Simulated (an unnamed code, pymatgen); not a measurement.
**Thermal motion in the pattern of Mg2MnCdN**

Space group P4/mmm (no. 123), a = 4.1657 Å, c = 4.9242 Å.

```csv
site,atom,x,y,z
1c,Cd,1/2,1/2,0
1a,Mn,0,0,0
2e,Mg,0,1/2,1/2
1d,N,1/2,1/2,1/2
```

The structure is made up (other elements in a known structure type) and was relaxed with DFT (PBE) in that symmetry; it need not be stable.

Calculated with pymatgen: kinematic powder X-ray diffraction, neutral independent atoms without anomalous dispersion, Lorentz-polarisation factor of an unpolarised beam without monochromator.

Radiation: X-rays of λ = 1.2398 Å; the 25 strongest lines, those present in all columns. Columns: (0) no thermal factor; (1) isotropic B of 0.74 Å² (Cd), 0.94 Å² (Mn), 1.06 Å² (Mg) and 1.1 Å² (N); (2) isotropic B of 1.48 Å² (Cd), 1.88 Å² (Mn), 2.12 Å² (Mg) and 2.2 Å² (N); (3) larger B, to be found. The cell is held.

```
2θ (°)  hkl  s² (Å⁻²)  I (0)  I (1)  I (2)  I (3)
 14.46  001    0.0103   32.4   34.2   36.0   40.1
 17.12  100    0.0144   21.7   22.8   23.9   26.3
 22.48  101    0.0247    8.0    8.4    8.8    9.7
 24.30  110    0.0288   31.0   31.7   32.5   34.1
 28.39  111    0.0391  100.0  100.0  100.0  100.0
 29.16  002    0.0412   29.6   29.4   29.2   28.9
 34.01  102    0.0556    7.1    7.1    7.0    6.9
 34.63  200    0.0576   35.8   34.6   33.4   31.2
 37.71  201    0.0679   11.5   11.3   11.0   10.5
 38.31  112    0.0701   16.4   15.9   15.3   14.2
 38.87  210    0.0720    4.7    4.6    4.5    4.3
 41.68  211    0.0823    3.5    3.5    3.5    3.4
 45.89  202    0.0989   29.4   26.5   23.8   19.3
 49.32  212    0.1133    4.4    4.1    3.8    3.2
 49.78  220    0.1153   11.2    9.8    8.6    6.6
 51.23  113    0.1216   16.9   14.7   12.8    9.7
 52.12  221    0.1256    4.2    3.8    3.4    2.8
 56.14  310    0.1441    4.6    4.0    3.5    2.6
 57.48  203    0.1504    3.0    2.7    2.3    1.8
 58.30  311    0.1544   21.9   18.0   14.8   10.0
 58.74  222    0.1565   12.7   10.4    8.4    5.6
 64.51  312    0.1853    5.8    4.7    3.9    2.6
 71.60  204    0.2226    6.5    4.7    3.4    1.8
 74.22  313    0.2368    9.7    6.9    5.0    2.6
```

**Question.** What mean B follows from the first and last columns?

ln(I/I₀) falls as −2B s², with s = sin θ/λ. The slope over the lines that keep I > 1.5 is -6.67 Å², so B ≈ 3.34 Å². The last column used isotropic B of 2.96 Å² (Cd), 3.76 Å² (Mn), 4.24 Å² (Mg) and 4.4 Å² (N); the stronger scatterers weigh most. In terms of ⟨u²⟩ = B/8π², that is 0.0422 Å².

Measured cost of this study's runs, whether or not they are used above (Mg2MnCdN), all on 4 threads of Arm Neoverse V2, shared host:

| program | run | level | atoms | k-mesh | cutoff | runs | wall time |
| --- | --- | --- | --- | --- | --- | --- | --- |
| pymatgen | X-ray powder pattern | – | – | – | – | 4 | 1.1 s each |
| unnamed code | cell relaxation | PBE, spin-polarised | 5 | 6×6×6 | 420 eV | 1 | 33 s |

[Logs are printed without paths, hosts, clocks, repeated set-up lines and the standing remarks that a program may print on its own settings, such as how far it seeks lower states.]

[A formula made up here can match a known compound.]
